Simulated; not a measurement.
Entries from a set of simulations; values are calculated unless marked as measured.

### Mg4SeS3: relaxing a made-up structure

Symmetry: P-4m2, No. 115, tetragonal system. The conventional cell has a = 4.084 Å, b = 4.084 Å, c = 11.521 Å, α = 90.00°, β = 90.00°, γ = 90.00°. Nearest to Se lie 4 Mg at 2.57 Å. Nearest to S lie 4 Mg at 2.48 Å. Nearest to S lie 4 Mg at 2.47 Å. Mg has 4 S at 2.47 to 2.48 Å nearest. Nearest to Mg lie 2 S at 2.48 Å and 2 Se at 2.57 Å. Farther neighbours and most contacts between anions are not listed.

```xyz
8
Lattice="4.0840 0.0000 0.0000 0.0000 4.0840 0.0000 0.0000 0.0000 11.5209" Properties=species:S:1:pos:R:3 pbc="T T T"
Se    0.0000    0.0000    5.7604
S     2.0420    2.0420    8.7259
S     0.0000    0.0000    0.0000
S     2.0420    2.0420    2.7950
Mg    0.0000    2.0420   10.1248
Mg    2.0420    0.0000    1.3960
Mg    0.0000    2.0420    4.2005
Mg    2.0420    0.0000    7.3203
```

```
method               : DFT, PBE, plane-wave PAW, files of the set soft_1, scalar-relativistic, no spin, cell and ions relaxed at zero pressure; PAW set soft_1 (and 1 further level or step)
program              : unnamed code
settings of one run  : cutoff 420 eV, 6×6×3 k-mesh, Fermi-Dirac occupations, smearing width 0.05 eV, PAW set soft 1
cost                 : 2 runs, 50 s in all on 4 threads of Arm Neoverse V1, shared host (the runs of this entry)
space group, relaxed : P-4m2
conventional cell    : a = 4.084, b = 4.084, c = 11.521 Å; α = 90.0°, β = 90.0°, γ = 90.0°
volume per atom      : 24.02 Å³ (guess 28.47)
```

Mg4SeS3 relaxes to P-4m2 with a = 4.084, b = 4.084 and c = 11.521 Å. The guessed volume was 19 % too large.

[Logs are printed without paths, hosts, clocks, repeated set-up lines and the standing remarks that a program may print on its own settings, such as how far it seeks lower states.]

[Hosts, paths, dates, database ids (printed as entryN), source tags and the programs' standing remarks are cut or masked in the printed files.]
